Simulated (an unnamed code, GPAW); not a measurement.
# butane-1,4-diamine between two Ir chains: relaxation, then transmission at several levels, part 3 of 4

Aim: the conductance of butane-1,4-diamine between two Ir chains after relaxation, and whether geometry, basis or functional moves it most.

GPAW 26.7.0 and the unnamed code; unnamed-code plane waves; relaxation of the junction with the lead ends held (the session's first sound run).

So far. Step 2 (Relaxation): The relaxation lowered the energy of the cell by 2.16 eV.

## (3) Plane waves, PBE (continued)

Level of this step: unnamed-code plane waves; Landauer transmission by layers, zero bias (unnamed code).

Electrostatic potential energy in the ca plane at fractional y = 0.400, with atoms of Ir and N and C within 0.2 Å of it. With pseudopotentials it is smooth inside the atoms' cores, unlike the true potential.

Ten even steps from '0' (-60 eV) to '9' (3 eV), each cell a mean:
```
99999999999999999999999999999999999999999999
99999999999999999999999999999999999999999999
99999999999999999999999999999999999999999999
99999999999999999999999999999999999999999999
99999999999999999999999999999999999999999999
99999999999999999999999999999999999999999999
99999999999999999999999999999999999999999999
99999999999999999999999999999999999988999999
99999999999999999999998899998878999866899988
99999999999877789999874579986226898610488754
87788877888521368999830058884003777400387400
86678522377200048976630056455115512533687200
87677300056100048730264562016777200588997400
98887300157521368710178872017888512689998754
99998632478876789842589986568999877899999988
99999877899999999988899999889999999999999999
99999999999999999999999999999999999999999999
99999999999999999999999999999999999999999999
99999999999999999999999999999999999999999999
99999999999999999999999999999999999999999999
99999999999999999999999999999999999999999999
99999999999999999999999999999999999999999999
99999999999999999999999999999999999999999999
99999999999999999999999999999999999999999999
```
Columns run along c (16.0 Å, from fractional 0.27 to 0.63 of the cell; values clipped at the 3rd and 97th percentile), rows up along a (9.3 Å). Atoms in or near the plane, at fractional coordinates: Ir at (0.38, 0.49), N at (0.43, 0.44), C at (0.46, 0.53), C at (0.49, 0.45), C at (0.51, 0.55), C at (0.54, 0.47), N at (0.57, 0.56), Ir at (0.62, 0.51).

The largest of the program's own error estimates on the conductance is 7.4 %. T at the Fermi level is 0.00291 of 6 open channels a spin, without spin-orbit coupling, which is large for these atoms.

## (4) GPAW, dzp

The script solves lead and junction separately, takes H and S in the orbital basis, and joins semi-infinite leads through their self-energies; the dzp basis is the working standard.

This step: GPAW LCAO, PAW setups; Landauer transmission from Green's functions with principal layers (ASE), zero bias (GPAW 26.7.0).

File run.py:

```python
import json
import numpy as np
from ase import Atoms
from ase.transport.calculators import TransportCalculator
from gpaw import GPAW, FermiDirac
from gpaw.lcao.tools import get_lcao_hamiltonian
from scipy.linalg import eigh

# The junction with lead layers at both ends, along the third cell vector
device = Atoms(
    ['Ir', 'Ir', 'Ir', 'Ir', 'Ir', 'Ir', 'Ir', 'Ir', 'N', 'H', 'H', 'H', 'H', 'C', 'C', 'H', 'H', 'H', 'H', 'C', 'C', 'H', 'H', 'H', 'H', 'N', 'Ir', 'Ir', 'Ir', 'Ir', 'Ir', 'Ir', 'Ir', 'Ir'],
    positions=[
        [4.62857, 4.50000, 1.15000],
        [4.62857, 4.50000, 3.45000],
        [4.62857, 4.50000, 5.75000],
        [4.62857, 4.50000, 8.05000],
        [4.62857, 4.50000, 10.35000],
        [4.62857, 4.50000, 12.65000],
        [4.17004, 3.24353, 14.53890],
        [4.51966, 3.78067, 16.70862],
        [4.04397, 3.52505, 18.96860],
        [3.29373, 4.22178, 19.04015],
        [3.57592, 2.61430, 18.92776],
        [5.49391, 4.52987, 20.12527],
        [5.63534, 2.77078, 20.12001],
        [4.91680, 3.59789, 20.19484],
        [4.16099, 3.54151, 21.55425],
        [3.47861, 4.40595, 21.61174],
        [3.52313, 2.64253, 21.57069],
        [5.69611, 2.61922, 22.79653],
        [5.77844, 4.38128, 22.75539],
        [5.07767, 3.53169, 22.81288],
        [4.32330, 3.60431, 24.17235],
        [3.58668, 2.79319, 24.24693],
        [3.76685, 4.54876, 24.24220],
        [5.64120, 2.59047, 25.43963],
        [5.96065, 4.19094, 25.32660],
        [5.19436, 3.51185, 25.39845],
        [4.72588, 3.78056, 27.65758],
        [5.06697, 3.23623, 29.82679],
        [4.62857, 4.50000, 31.71549],
        [4.62857, 4.50000, 34.01549],
        [4.62857, 4.50000, 36.31549],
        [4.62857, 4.50000, 38.61549],
        [4.62857, 4.50000, 40.91549],
        [4.62857, 4.50000, 43.21549]],
    cell=[[9.25714, 0.0, 0.0], [0.0, 9.0, 0.0], [0.0, 0.0, 44.36549]],
    pbc=True)

# One principal layer of the lead: the first 5 atoms of the device
lead = Atoms(
    ['Ir', 'Ir', 'Ir', 'Ir', 'Ir'],
    positions=[
        [4.62857, 4.50000, 1.15000],
        [4.62857, 4.50000, 3.45000],
        [4.62857, 4.50000, 5.75000],
        [4.62857, 4.50000, 8.05000],
        [4.62857, 4.50000, 10.35000]],
    cell=[[9.25714, 0.0, 0.0], [0.0, 9.0, 0.0], [0.0, 0.0, 11.5]],
    pbc=True)

settings = dict(mode='lcao', basis='dzp', xc='PBE', h=0.18,
                occupations=FermiDirac(0.1), maxiter=250,
                mixer=dict(beta=0.1, nmaxold=8, weight=100.0),
                convergence=dict(density=0.0001))
energies = np.arange(-2, 2 + 1e-9, 0.025)
eta = 0.0001
n1, n2 = 1, 1
# k and -k transmit alike, so half of the mesh across the current serves
mesh = [(i, j) for i in range(n1) for j in range(n2) if (i, j) <= (-i % n1, -j % n2)]
weights = np.array([1 if (i, j) == (-i % n1, -j % n2) else 2 for i, j in mesh]) / (n1 * n2)

# [... helper functions left out ...]
fermi_lead = ground_state(lead, (1, 1, 10), 'lead.txt')
fermi_device = ground_state(device, (1, 1, 2), 'device.txt')
# [... loop over the mesh left out, but for ...]
        # Shift the lead onto the potential of the device's first layer
        shift = ((H[:, 0, 0] - H0[:, 0, 0]) / S0[0, 0]).real.mean()
# [...]
kT = 8.617333e-5 * 300
bias = [0.1, 0.2, 0.5, 1.0, 1.5, 2.0]
# [... integrals and printing left out ...]
```

Run with:

```
$ OMP_NUM_THREADS=1 OPENBLAS_NUM_THREADS=1 python run.py
```

Numbers of over 12 decimals in the logs are rounded to 6 here.

What it wrote:

```text
basis functions: device 570, principal layer 135
Fermi level: lead -3.9232 eV, device -3.1713 eV; lead shifted by -0.0031 eV
largest coupling past the next layer 1.48e-06 eV, largest misfit of the first layer 0.154 eV
  E-E_F (eV)   T (one spin)  [channel counts left out]
    -2.000    1.0688e-03
    -1.975    9.5263e-04
    -1.950    8.5834e-04
    -1.925    7.7549e-04
    -1.900    7.0212e-04
    -1.875    6.3750e-04
    -1.850    5.8237e-04
    -1.825    5.3562e-04
    -1.800    4.9760e-04
    -1.775    4.6849e-04
    -1.750    4.4872e-04
    -1.725    4.3934e-04
    -1.700    4.4139e-04
    -1.675    4.5668e-04
    -1.650    4.8661e-04
    -1.625    5.3105e-04
[...]
1.825    8.4126e-03
     1.850    7.8239e-03
     1.875    7.1021e-03
     1.900    6.1507e-03
     1.925    4.5745e-03
     1.950    3.3730e-03
     1.975    3.5217e-03
     2.000    3.7537e-03
conductance at 300 K: 0.0053274 G0 a cell; thermopower 6.732 uV/K
current from the zero-bias T(E) at 0.1 V: 0.042134 uA
current from the zero-bias T(E) at 0.2 V: 0.089704 uA
current from the zero-bias T(E) at 0.5 V: 0.27566 uA
current from the zero-bias T(E) at 1.0 V: 0.45853 uA
current from the zero-bias T(E) at 1.5 V: 0.55555 uA
current from the zero-bias T(E) at 2.0 V: 0.62032 uA
```

Numbers from this step:

- conductance: 0.005327 G₀
- largest coupling past the next principal layer: 1.48e-6 eV
- largest misfit of the first principal layer: 0.1537 eV
- shift that aligns the lead: -0.003107 eV
- basis functions of the junction: 570
- basis functions of a principal layer: 135
- transmission at the Fermi level (one spin): 0.005065

One spin. The transmission, zone mean by energy, zero at the Fermi level:

| energy (eV) | transmission, zone mean |
| --- | --- |
| -2.000 | 0.00107 |
| -1.900 | 7.0e-4 |
| -1.800 | 5.0e-4 |
| -1.700 | 4.4e-4 |
| -1.600 | 5.9e-4 |
| -1.500 | 6.7e-4 |
| -1.400 | 4.0e-4 |
| -1.300 | 2.7e-4 |
| -1.200 | 2.4e-4 |
| -1.100 | 2.3e-4 |
| -1.000 | 2.2e-4 |
| -0.900 | 2.0e-4 |
| -0.800 | 1.9e-4 |
| -0.700 | 1.7e-4 |
| -0.600 | 1.8e-4 |
| -0.500 | 2.3e-4 |
| -0.400 | 5.1e-4 |
| -0.300 | 0.00254 |
| -0.200 | 0.0106 |
| -0.100 | 0.00679 |
| 0.000 | 0.00507 |
| 0.100 | 0.00679 |
| 0.200 | 0.00848 |
| 0.275 | 0.00933 |
| 0.300 | 0.00911 |
| 0.400 | 0.00721 |
| 0.500 | 0.00582 |
| 0.600 | 0.00496 |
| 0.700 | 0.00427 |
| 0.800 | 0.00352 |
| 0.900 | 0.00267 |
| 1.000 | 0.00317 |
| 1.100 | 0.00400 |
| 1.200 | 0.00519 |
| 1.300 | 0.00672 |
| 1.400 | 0.00841 |
| 1.500 | 0.00985 |
| 1.600 | 0.0105 |
| 1.625 | 0.0106 |
| 1.700 | 0.0102 |
| 1.800 | 0.00891 |
| 1.900 | 0.00615 |
| 2.000 | 0.00375 |

Not self-consistent under bias; the bias window is split evenly. Table of current through one cell, from the zero-bias transmission by bias:

| bias (V) | current through one cell, from the zero-bias transmission (μA) |
| --- | --- |
| 0.100 | 0.0421 |
| 0.200 | 0.0897 |
| 0.500 | 0.276 |
| 1.000 | 0.459 |
| 1.500 | 0.556 |
| 2.000 | 0.620 |

Table of transmission of the three most open eigenchannels by energy, zero at the Fermi level:

| energy (eV) | channel 1 | channel 2 | channel 3 |
| --- | --- | --- | --- |
| -2.000 | 0.00107 | 9.5e-7 | 2.4e-7 |
| -1.900 | 7.0e-4 | 7.8e-7 | 2.8e-7 |
| -1.800 | 5.0e-4 | 6.6e-7 | 3.9e-7 |
| -1.700 | 4.4e-4 | 6.0e-7 | 4.7e-7 |
| -1.600 | 5.8e-4 | 8.6e-7 | 3.2e-7 |
| -1.500 | 6.7e-4 | 6.4e-7 | 4.5e-7 |
| -1.400 | 4.0e-4 | 1.1e-6 | 2.3e-7 |
| -1.300 | 2.7e-4 | 1.9e-6 | 2.0e-7 |
| -1.200 | 2.4e-4 | 1.5e-6 | 2.3e-7 |
| -1.100 | 2.3e-4 | 1.3e-6 | 2.5e-7 |
| -1.000 | 2.2e-4 | 1.4e-6 | 2.8e-7 |
| -0.900 | 2.0e-4 | 1.6e-6 | 2.9e-7 |
| -0.800 | 1.8e-4 | 1.8e-6 | 3.0e-7 |
| -0.700 | 1.7e-4 | 2.0e-6 | 3.3e-7 |
| -0.600 | 1.7e-4 | 2.2e-6 | 4.1e-7 |
| -0.500 | 2.3e-4 | 2.3e-6 | 7.2e-7 |
| -0.400 | 5.0e-4 | 3.0e-6 | 9.7e-7 |
| -0.300 | 0.00253 | 8.4e-6 | 2.4e-6 |
| -0.200 | 0.0106 | 2.6e-5 | 5.6e-6 |
| -0.100 | 0.00676 | 2.9e-5 | 5.5e-6 |
| 0.000 | 0.00504 | 1.9e-5 | 4.6e-6 |
| 0.100 | 0.00677 | 7.9e-6 | 5.3e-6 |
| 0.200 | 0.00847 | 1.5e-5 | 8.6e-7 |
| 0.300 | 0.00910 | 1.5e-5 | 2.0e-7 |
| 0.400 | 0.00720 | 7.2e-6 | 6.1e-8 |
| 0.500 | 0.00581 | 3.5e-6 | 2.3e-8 |
| 0.600 | 0.00495 | 2.0e-6 | 1.1e-8 |
| 0.700 | 0.00427 | 1.3e-6 | 5.7e-9 |
| 0.800 | 0.00352 | 9.1e-7 | 3.7e-9 |
| 0.900 | 0.00267 | 6.7e-7 | 2.7e-9 |
| 1.000 | 0.00317 | 6.6e-7 | 2.2e-9 |
| 1.100 | 0.00400 | 7.0e-7 | 2.1e-9 |
| 1.200 | 0.00519 | 7.8e-7 | 2.3e-9 |
| 1.300 | 0.00672 | 9.2e-7 | 2.9e-9 |
| 1.400 | 0.00841 | 1.1e-6 | 4.0e-9 |
| 1.500 | 0.00985 | 1.4e-6 | 6.0e-9 |
| 1.600 | 0.0105 | 1.8e-6 | 9.2e-9 |
| 1.700 | 0.0102 | 2.1e-6 | 1.4e-8 |
| 1.800 | 0.00891 | 2.2e-6 | 2.0e-8 |
| 1.900 | 0.00615 | 1.1e-6 | 1.6e-8 |
| 2.000 | 0.00375 | 0 | 0 |

At the Fermi level T is 0.00507 against 0.00291 in plane waves. Couplings past the next layer reach 1.5e-6 eV, small enough to drop; the matrix elements of the cell's first layer differ from the bulk lead's by up to 0.15 eV. That layer keeps its own values in the calculation, and only beyond it is the lead taken as perfect. The Fermi levels of lead and junction count from different zeros of potential, one for each periodic cell; with both set to zero, the small remaining shift is what aligns them. Without spin-orbit coupling, which is large for these atoms, channel counts and T are those of the scalar-relativistic bands. By hand: G = 0.005327 × 77.48 μS = 0.413 μS, a resistance of 2423 kΩ; at 0.1 V a linear junction would pass 0.0413 μA, and the integral over the bias window gives 0.0421 μA.

## (5) Single-zeta polarised basis

The second zeta is dropped, the polarisation orbitals stay.

Edit run.py of step 4 so:

```diff
@@ -61,3 +61,3 @@
 
-settings = dict(mode='lcao', basis='dzp', xc='PBE', h=0.18,
+settings = dict(mode='lcao', basis='szp(dzp)', xc='PBE', h=0.18,
                 occupations=FermiDirac(0.1), maxiter=250,
```

What it wrote:

```text
basis functions: device 342, principal layer 75
Fermi level: lead -3.6391 eV, device -2.8656 eV; lead shifted by -0.0076 eV
largest coupling past the next layer 1.48e-06 eV, largest misfit of the first layer 0.185 eV
  E-E_F (eV)   T (one spin)  [channel counts left out]
    -2.000    4.8805e-04
    -1.975    4.6408e-04
    -1.950    4.4302e-04
[...]
1.975    1.1437e-02
     2.000    1.3245e-02
conductance at 300 K: 0.012855 G0 a cell; thermopower 7.589 uV/K
current from the zero-bias T(E) at 0.1 V: 0.10213 uA
current from the zero-bias T(E) at 0.2 V: 0.21981 uA
current from the zero-bias T(E) at 0.5 V: 0.64861 uA
current from the zero-bias T(E) at 1.0 V: 0.98132 uA
current from the zero-bias T(E) at 1.5 V: 1.1545 uA
current from the zero-bias T(E) at 2.0 V: 1.2862 uA
```

This step gave:

- conductance: 0.01286 G₀
- largest misfit of the first principal layer: 0.1849 eV
- shift that aligns the lead: -0.007592 eV
- basis functions of the junction: 342
- basis functions of a principal layer: 75
- transmission at the Fermi level (one spin): 0.01204

The conductance, 0.0129 G₀, lies 141 % above that of the dzp run.

## (6) GPAW, sz: basis = "sz(dzp)"

The minimal basis is the cheapest rung: no second zeta and no polarisation.

Edit run.py of step 5 so:

```diff
@@ -61,3 +61,3 @@
 
-settings = dict(mode='lcao', basis='szp(dzp)', xc='PBE', h=0.18,
+settings = dict(mode='lcao', basis='sz(dzp)', xc='PBE', h=0.18,
                 occupations=FermiDirac(0.1), maxiter=250,
```

What it wrote:

```text
basis functions: device 228, principal layer 60
Fermi level: lead -3.6439 eV, device -2.7664 eV; lead shifted by -0.0063 eV
largest coupling past the next layer 1.47e-06 eV, largest misfit of the first layer 0.155 eV
  E-E_F (eV)   T (one spin)  [channel counts left out]
    -2.000    3.7387e-04
    -1.975    3.6049e-04
    -1.950    3.4997e-04
[...]
1.975    1.0846e-02
     2.000    1.1253e-02
conductance at 300 K: 0.012637 G0 a cell; thermopower 7.755 uV/K
current from the zero-bias T(E) at 0.1 V: 0.10026 uA
current from the zero-bias T(E) at 0.2 V: 0.21459 uA
current from the zero-bias T(E) at 0.5 V: 0.60868 uA
current from the zero-bias T(E) at 1.0 V: 0.92121 uA
current from the zero-bias T(E) at 1.5 V: 1.0766 uA
current from the zero-bias T(E) at 2.0 V: 1.1947 uA
```

Numbers from this step:

```
conductance                                    : 0.01264 G₀
largest coupling past the next principal layer : 1.47e-6 eV
largest misfit of the first principal layer    : 0.1552 eV
shift that aligns the lead                     : -0.006295 eV
basis functions of the junction                : 228
basis functions of a principal layer           : 60
transmission at the Fermi level (one spin)     : 0.01187
```

The conductance, 0.0126 G₀, lies 137 % above that of the dzp run.

## (7) LDA in the dzp basis: xc = "LDA"

Back in the dzp basis, the functional changes from PBE to LDA, to set the spread between functionals beside that between bases.

Edit run.py of step 6 so:

```diff
@@ -61,3 +61,3 @@
 
-settings = dict(mode='lcao', basis='sz(dzp)', xc='PBE', h=0.18,
+settings = dict(mode='lcao', basis='dzp', xc='LDA', h=0.18,
                 occupations=FermiDirac(0.1), maxiter=250,
```

What it wrote:

```text
basis functions: device 570, principal layer 135
Fermi level: lead -4.2187 eV, device -3.4462 eV; lead shifted by -0.0052 eV
largest coupling past the next layer 1.53e-06 eV, largest misfit of the first layer 0.158 eV
  E-E_F (eV)   T (one spin)  channels
    -2.000    1.0357e-03    4.0000
    -1.975    9.3840e-04    4.0000
    -1.950    8.5101e-04    4.0000
[...]
1.975    3.3141e-03    1.0000
     2.000    3.5938e-03    1.0000
conductance at 300 K: 0.006101 G0 a cell; thermopower 7.568 uV/K
current from the zero-bias T(E) at 0.1 V: 0.048297 uA
current from the zero-bias T(E) at 0.2 V: 0.10306 uA
current from the zero-bias T(E) at 0.5 V: 0.31011 uA
current from the zero-bias T(E) at 1.0 V: 0.49141 uA
current from the zero-bias T(E) at 1.5 V: 0.5846 uA
current from the zero-bias T(E) at 2.0 V: 0.64661 uA
```

Numbers from this step:

```yaml
conductance: 0.006101 G₀
largest_coupling_past_the_next_principal_layer: 1.53e-6 eV
largest_misfit_of_the_first_principal_layer: 0.1579 eV
shift_that_aligns_the_lead: -0.005248 eV
basis_functions_of_the_junction: 570
basis_functions_of_a_principal_layer: 135
transmission_at_the_fermi_level_one_spin: 0.005780
```

One spin. Transmission, zone mean against energy, zero at the Fermi level:

| energy (eV) | transmission, zone mean |
| --- | --- |
| -2.000 | 0.00104 |
| -1.900 | 7.0e-4 |
| -1.800 | 5.1e-4 |
| -1.700 | 4.8e-4 |
| -1.600 | 6.5e-4 |
| -1.500 | 6.6e-4 |
| -1.400 | 4.0e-4 |
| -1.300 | 2.8e-4 |
| -1.200 | 2.5e-4 |
| -1.100 | 2.4e-4 |
| -1.000 | 2.3e-4 |
| -0.900 | 2.1e-4 |
| -0.800 | 1.9e-4 |
| -0.700 | 1.8e-4 |
| -0.600 | 1.9e-4 |
| -0.500 | 2.5e-4 |
| -0.400 | 5.1e-4 |
| -0.300 | 0.00227 |
| -0.200 | 0.0117 |
| -0.175 | 0.0118 |
| -0.100 | 0.00796 |
| 0.000 | 0.00578 |
| 0.100 | 0.00768 |
| 0.200 | 0.00957 |
| 0.250 | 0.00999 |
| 0.300 | 0.00926 |
| 0.400 | 0.00698 |
| 0.500 | 0.00561 |
| 0.600 | 0.00474 |
| 0.700 | 0.00406 |
| 0.800 | 0.00331 |
| 0.900 | 0.00259 |
| 1.000 | 0.00312 |
| 1.100 | 0.00397 |
| 1.200 | 0.00515 |
| 1.300 | 0.00661 |
| 1.400 | 0.00812 |
| 1.500 | 0.00930 |
| 1.600 | 0.00972 |
| 1.700 | 0.00923 |
| 1.800 | 0.00787 |
| 1.900 | 0.00491 |
| 2.000 | 0.00359 |

The conductance, 0.00610 G₀, lies 15 % above that of the dzp run.

[end of part 3 of 4]

[Logs are printed without paths, hosts, clocks, repeated set-up lines and the standing remarks that a program may print on its own settings, such as how far it seeks lower states.]

[Hosts, paths, dates, database ids (printed as entryN), source tags and the programs' standing remarks are cut or masked in the printed files.]
